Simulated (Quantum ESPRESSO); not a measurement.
## Carriers in GaP

How do electrons and holes move in GaP? Find the band edges, their curvature and the transport coefficients against doping.

Program: Quantum ESPRESSO 7.5. Level of theory: DFT PBEsol, scalar-relativistic, plane waves, GBRV ultrasoft pseudopotentials. Results are calculated unless marked as measured.

## (1) Starting point

The structure is cubic, space group F-43m (No. 216). Conventional cell: a = 5.451 Å, b = 5.451 Å, c = 5.451 Å, α = 90.00°, β = 90.00°, γ = 90.00°. Nearest to Ga lie 4 P at 2.36 Å. Nearest to P lie 4 Ga at 2.36 Å. Farther neighbours are not listed.

As a file:

```cif
data_structure
_symmetry_space_group_name_H-M 'P 1'
_symmetry_Int_Tables_number 1
_cell_length_a 3.8544
_cell_length_b 3.8544
_cell_length_c 3.8544
_cell_angle_alpha 60.000
_cell_angle_beta 60.000
_cell_angle_gamma 60.000
_cell_volume 40.49
loop_
_atom_site_label
_atom_site_type_symbol
_atom_site_fract_x
_atom_site_fract_y
_atom_site_fract_z
_atom_site_occupancy
Ga1 Ga 0.00000 0.00000 0.00000 1
P2 P 0.25000 0.25000 0.25000 1
```

## (2) A first look on a coarse mesh

A cheap first run: it tells metal from semiconductor and sets the mesh and the occupations of what follows.

probe.in

```
&CONTROL
  calculation = 'scf'
  prefix      = 'x'
  outdir      = './tmp'
  pseudo_dir  = './pseudo'
  tprnfor     = .true.
  tstress     = .true.
  verbosity   = 'high'
/
&SYSTEM
  ibrav       = 0
  nat         = 2
  ntyp        = 2
  ecutwfc     = 45.0
  ecutrho     = 270.0
  occupations = 'smearing'
  smearing    = 'gaussian'
  degauss     = 0.01
/
&ELECTRONS
  conv_thr         = 1.0d-07
  mixing_beta      = 0.7
  electron_maxstep = 100
/
ATOMIC_SPECIES
 Ga     69.7230  Ga.upf
 P      30.9738  P.upf
CELL_PARAMETERS angstrom
     0.000000000    2.725500000    2.725500000
     2.725500000    0.000000000    2.725500000
     2.725500000    2.725500000    0.000000000
ATOMIC_POSITIONS crystal
 Ga     0.000000000   0.000000000   0.000000000
 P      0.250000000   0.250000000   0.250000000
K_POINTS automatic
 6 6 6 0 0 0
```

Started as:

```console
$ OMP_NUM_THREADS=1 mpirun -n 4 pw.x -nk 4 -in probe.in > probe.out
```

Output:

```text
Program PWSCF v.7.5

     This program is part of the open-source Quantum ESPRESSO suite
     for quantum simulation of materials; please cite
         "P. Giannozzi et al., J. Phys.:Condens. Matter 21 395502 (2009);
         "P. Giannozzi et al., J. Phys.:Condens. Matter 29 465901 (2017);
         "P. Giannozzi et al., J. Chem. Phys. 152 154105 (2020);
     in publications or presentations arising from this work. More details at

     Message from routine setup:
     using ibrav=0 with symmetry is DISCOURAGED, use correct ibrav instead

     G-vector sticks info
     --------------------
     sticks:   dense  smooth     PW     G-vecs:    dense   smooth      PW
     Sum         979     661    199                20395    11113    1917

     Using Slab Decomposition

     bravais-lattice index     =            0
     lattice parameter (alat)  =       7.2838  a.u.
     unit-cell volume          =     273.2531 (a.u.)^3
     number of atoms/cell      =            2
     number of atomic types    =            2
     number of electrons       =        24.00
     number of Kohn-Sham states=           16
     kinetic-energy cutoff     =      45.0000  Ry
     charge density cutoff     =     270.0000  Ry
     scf convergence threshold =      1.0E-07
     mixing beta               =       0.7000
     number of iterations used =            8  plain     mixing
     Exchange-correlation= SLA  PW   PSX  PSC
                           (   1   4  10   8   0   0   0)

     celldm(1)=   7.283834  celldm(2)=   0.000000  celldm(3)=   0.000000
     celldm(4)=   0.000000  celldm(5)=   0.000000  celldm(6)=   0.000000

     crystal axes: (cart. coord. in units of alat)
               a(1) = (   0.000000   0.707107   0.707107 )
               a(2) = (   0.707107   0.000000   0.707107 )
               a(3) = (   0.707107   0.707107   0.000000 )

     reciprocal axes: (cart. coord. in units 2 pi/alat)
               b(1) = ( -0.707107  0.707107  0.707107 )
               b(2) = (  0.707107 -0.707107  0.707107 )
               b(3) = (  0.707107  0.707107 -0.707107 )

     PseudoPot. # 1 for Ga read from file:
     ./pseudo/Ga.upf
     Pseudo is Ultrasoft + core correction, Zval = 19.0
     Using radial grid of  871 points,  6 beta functions with:
                l(1) =   0
                l(2) =   0
                l(3) =   1
                l(4) =   1
                l(5) =   2
                l(6) =   2
     Q(r) pseudized with  8 coefficients,  rinner =    1.250   1.250   1.250
                                                       1.250   1.250

     PseudoPot. # 2 for P  read from file:
     ./pseudo/P.upf
     Pseudo is Ultrasoft + core correction, Zval =  5.0
     Using radial grid of  903 points,  6 beta functions with:
                l(1) =   0
                l(2) =   0
                l(3) =   1
                l(4) =   1
                l(5) =   2
                l(6) =   2
     Q(r) pseudized with  8 coefficients,  rinner =    1.300   1.300   1.300
                                                       1.300   1.300

     atomic species   valence    mass     pseudopotential
     Ga               19.00    69.72300     Ga( 1.00)
     P                 5.00    30.97380     P ( 1.00)

     24 Sym. Ops. (no inversion) found

                                    s                        frac. trans.

      isym =  1     identity

 cryst.   s( 1) = (     1          0          0      )
                  (     0          1          0      )
                  (     0          0          1      )

 cart.    s( 1) = (  1.0000000 -0.0000000  0.0000000 )
                  ( -0.0000000  1.0000000  0.0000000 )
                  ( -0.0000000  0.0000000  1.0000000 )

      isym =  2     180 deg rotation - cart. axis [0,0,1]

 cryst.   s( 2) = (     0          1         -1      )
                  (     1          0         -1      )
                  (     0          0         -1      )

 cart.    s( 2) = ( -1.0000000  0.0000000  0.0000000 )
                  (  0.0000000 -1.0000000  0.0000000 )
                  (  0.0000000 -0.0000000  1.0000000 )

      isym =  3     180 deg rotation - cart. axis [0,1,0]

 cryst.   s( 3) = (     0         -1          1      )
                  (     0         -1          0      )
                  (     1         -1          0      )

 cart.    s( 3) = ( -1.0000000 -0.0000000 -0.0000000 )
                  (  0.0000000  1.0000000 -0.0000000 )
                  (  0.0000000  0.0000000 -1.0000000 )

      isym =  4     180 deg rotation - cart. axis [1,0,0]

 cryst.   s( 4) = (    -1          0          0      )
                  (    -1          0          1      )
                  (    -1          1          0      )

 cart.    s( 4) = (  1.0000000  0.0000000 -0.0000000 )
                  ( -0.0000000 -1.0000000 -0.0000000 )
                  ( -0.0000000 -0.0000000 -1.0000000 )

      isym =  5     120 deg rotation - cart. axis [-1,-1,-1]

 cryst.   s( 5) = (     0          0          1      )
[...]
cart.    s( 5) = (  0.0000000  1.0000000 -0.0000000 )
[...]
isym =  6     120 deg rotation - cart. axis [-1,1,1]

 cryst.   s( 6) = (     1         -1          0      )
[...]
cart.    s( 6) = ( -0.0000000 -1.0000000 -0.0000000 )
[...]
isym =  7     120 deg rotation - cart. axis [1,1,-1]

 cryst.   s( 7) = (    -1          1          0      )
[...]
cart.    s( 7) = ( -0.0000000  1.0000000  0.0000000 )
[...]
isym =  8     120 deg rotation - cart. axis [1,-1,1]

 cryst.   s( 8) = (     0          0         -1      )
[...]
cart.    s( 8) = (  0.0000000 -1.0000000  0.0000000 )
[...]
isym =  9     120 deg rotation - cart. axis [1,1,1]

 cryst.   s( 9) = (     0          1          0      )
[...]
cart.    s( 9) = ( -0.0000000  0.0000000  1.0000000 )
[...]
isym = 10     120 deg rotation - cart. axis [-1,1,-1]

 cryst.   s(10) = (    -1          0          1      )
[...]
cart.    s(10) = (  0.0000000 -0.0000000  1.0000000 )
[...]
isym = 11     120 deg rotation - cart. axis [1,-1,-1]

 cryst.   s(11) = (     1          0         -1      )
[...]
cart.    s(11) = (  0.0000000  0.0000000 -1.0000000 )
[...]
isym = 12     120 deg rotation - cart. axis [-1,-1,1]

 cryst.   s(12) = (     0         -1          0      )
[...]
-86.2244 -86.2244 -86.2242  -6.8895  -6.8578  -6.8578  -6.7643  -6.7643
    -4.5249   5.2228   7.2632   7.2632   9.9718  12.0104  12.0104  12.5787

     occupation numbers
     1.0000   1.0000   1.0000   1.0000   1.0000   1.0000   1.0000   1.0000
     1.0000   1.0000   1.0000   1.0000   0.0000   0.0000   0.0000   0.0000

          k = 0.2357 0.2357-0.2357 (  1399 PWs)   bands (ev):

   -86.2243 -86.2243 -86.2242  -6.9309  -6.8450  -6.8450  -6.7607  -6.7607
    -3.5677   2.3865   6.7233   6.7233   9.4458  12.3796  12.3796  15.1104

     occupation numbers
     1.0000   1.0000   1.0000   1.0000   1.0000   1.0000   1.0000   1.0000
     1.0000   1.0000   1.0000   1.0000   0.0000   0.0000   0.0000   0.0000

          k =-0.3536-0.3536 0.3536 (  1404 PWs)   bands (ev):

   -86.2245 -86.2242 -86.2242  -6.9495  -6.8406  -6.8406  -6.7569  -6.7569
    -2.7909   0.9451   6.5109   6.5109   9.2175  12.2777  12.2777  15.7211

     occupation numbers
     1.0000   1.0000   1.0000   1.0000   1.0000   1.0000   1.0000   1.0000
     1.0000   1.0000   1.0000   1.0000   0.0000   0.0000   0.0000   0.0000

          k = 0.2357 0.0000-0.0000 (  1383 PWs)   bands (ev):

[...]
occupation numbers
[...]
k = 0.3536 0.1179-0.1179 (  1384 PWs)   bands (ev):

[...]
occupation numbers
[...]
k =-0.2357-0.4714 0.4714 (  1398 PWs)   bands (ev):

[...]
occupation numbers
[...]
k =-0.1179-0.3536 0.3536 (  1398 PWs)   bands (ev):

[...]
occupation numbers
[...]
k = 0.0000-0.2357 0.2357 (  1380 PWs)   bands (ev):

[...]
occupation numbers
[...]
k = 0.4714 0.0000-0.0000 (  1379 PWs)   bands (ev):

[...]
occupation numbers
[...]
k =-0.1179-0.5893 0.5893 (  1386 PWs)   bands (ev):

[...]
occupation numbers
[...]
k =-0.0000-0.4714 0.4714 (  1386 PWs)   bands (ev):

[...]
occupation numbers
[...]
k =-0.7071 0.0000 0.0000 (  1362 PWs)   bands (ev):

[...]
occupation numbers
[...]
k =-0.2357-0.4714 0.7071 (  1392 PWs)   bands (ev):

[...]
occupation numbers
[...]
k =-0.1179-0.3536 0.5893 (  1400 PWs)   bands (ev):

   -86.2243 -86.2243 -86.2241  -6.9604  -6.8309  -6.8126  -6.7756  -6.7566
    -2.1175   1.1947   3.8983   5.1303  11.4748  12.0850  13.9093  15.3566

     occupation numbers
     1.0000   1.0000   1.0000   1.0000   1.0000   1.0000   1.0000   1.0000
     1.0000   1.0000   1.0000   1.0000   0.0000   0.0000   0.0000   0.0000

          k =-0.7071 0.2357 0.0000 (  1396 PWs)   bands (ev):

   -86.2243 -86.2242 -86.2241  -6.9714  -6.8193  -6.8047  -6.7856  -6.7510
    -1.8072   0.9827   4.2180   4.3273  11.0025  11.2054  15.1009  15.1266

     occupation numbers
     1.0000   1.0000   1.0000   1.0000   1.0000   1.0000   1.0000   1.0000
     1.0000   1.0000   1.0000   1.0000   0.0000   0.0000   0.0000   0.0000

     the Fermi energy is     8.2291 ev

!    total energy              =    -430.52992439 Ry
     estimated scf accuracy    <       0.00000004 Ry
     smearing contrib. (-TS)   =      -0.00000000 Ry
     internal energy E=F+TS    =    -430.52992439 Ry

     The total energy is F=E-TS. E is the sum of the following terms:
     one-electron contribution =    -396.47404201 Ry
     hartree contribution      =     206.44299210 Ry
     xc contribution           =     -53.90108835 Ry
     ewald contribution        =    -186.59778612 Ry

     convergence has been achieved in  10 iterations

     Forces acting on atoms (cartesian axes, Ry/au):

     atom    1 type  1   force =     0.00000000   -0.00000000    0.00000000
     atom    2 type  2   force =     0.00000000   -0.00000000   -0.00000000
     The non-local contrib.  to forces
     atom    1 type  1   force =     0.00000000    0.00000000   -0.00000000
     atom    2 type  2   force =     0.00000000    0.00000000   -0.00000000
     The ionic contribution  to forces
     atom    1 type  1   force =     0.00000000    0.00000000    0.00000000
     atom    2 type  2   force =    -0.00000000   -0.00000000   -0.00000000
     The local contribution  to forces
     atom    1 type  1   force =     0.00000000    0.00000000    0.00000000
     atom    2 type  2   force =     0.00000000    0.00000000    0.00000000
     The core correction contribution to forces
     atom    1 type  1   force =    -0.00000000   -0.00000000    0.00000000
     atom    2 type  2   force =     0.00000000   -0.00000000    0.00000000
     The Hubbard contrib.    to forces
     atom    1 type  1   force =     0.00000000    0.00000000    0.00000000
     atom    2 type  2   force =     0.00000000    0.00000000    0.00000000
     The SCF correction term to forces
     atom    1 type  1   force =    -0.00000000    0.00000000    0.00000000
     atom    2 type  2   force =     0.00000000    0.00000000    0.00000000

     Total force =     0.000000     Total SCF correction =     0.000000

     Computing stress (Cartesian axis) and pressure

          total   stress  (Ry/bohr**3)                   (kbar)     P=      -14.18
  -0.00009639   0.00000000  -0.00000000          -14.18        0.00       -0.00
  -0.00000000  -0.00009639   0.00000000           -0.00      -14.18        0.00
   0.00000000   0.00000000  -0.00009639            0.00        0.00      -14.18

     kinetic stress (kbar)   9961.16      0.00      0.00
                                0.00   9961.16      0.00
                                0.00      0.00   9961.16

     local   stress (kbar) -12006.09     -0.00      0.00
                               -0.00 -12006.09      0.00
                                0.00      0.00 -12006.09

     nonloc. stress (kbar)   6398.13     -0.00     -0.00
                               -0.00   6398.13     -0.00
                               -0.00     -0.00   6398.13

     hartree stress (kbar)  37046.01      0.00      0.00
                                0.00  37046.01      0.00
                                0.00      0.00  37046.01

     exc-cor stress (kbar)  -2365.24      0.00     -0.00
                                0.00  -2365.24     -0.00
                               -0.00     -0.00  -2365.24

     corecor stress (kbar)  -5563.35     -0.00      0.00
                               -0.00  -5563.35     -0.00
                                0.00     -0.00  -5563.35

     ewald   stress (kbar) -33484.80      0.00      0.00
                                0.00 -33484.80      0.00
                                0.00      0.00 -33484.80

     hubbard stress (kbar)      0.00      0.00      0.00
                                0.00      0.00      0.00
                                0.00      0.00      0.00

     DFT-D   stress (kbar)      0.00      0.00      0.00
[...]
XDM     stress (kbar)      0.00      0.00      0.00
[...]
dft-nl  stress (kbar)      0.00      0.00      0.00
                                0.00      0.00      0.00
                                0.00      0.00      0.00

     TS-vdW  stress (kbar)      0.00      0.00      0.00
                                0.00      0.00      0.00
                                0.00      0.00      0.00

     MDB     stress (kbar)      0.00      0.00      0.00
                                0.00      0.00      0.00
                                0.00      0.00      0.00

     3D-RISM stress (kbar)      0.00      0.00      0.00
                                0.00      0.00      0.00
                                0.00      0.00      0.00

     Writing all to output data dir ./tmp/x.save/ :
     XML data file, charge density, pseudopotentials, collected wavefunctions

   JOB DONE.
```

It took 3.2 s on 4 MPI ranks of Arm Neoverse V1, shared host; peak memory 0.08 GiB; 13 s of CPU time.

Numbers from this step:

| Property | Result |
| --- | --- |
| free energy | -5857.6580 eV |
| energy per atom | -2928.8290 eV |
| volume per atom | 20.25 Å³ |
| pressure | -1.418 GPa |
| gap on the ground-state mesh | 1.514 eV |

The cell starts stretched (-1.4 GPa), and the mesh shows a gap of 1.51 eV.

(Part 1 of 6 ends here.)

[Launcher and loader lines and one remark on files are left out of these logs.]

[Logs are printed without paths, hosts, clocks, repeated set-up lines and the standing remarks that a program may print on its own settings, such as how far it seeks lower states.]

[Hosts, paths, dates, database ids (printed as entryN), source tags and the programs' standing remarks are cut or masked in the printed files.]
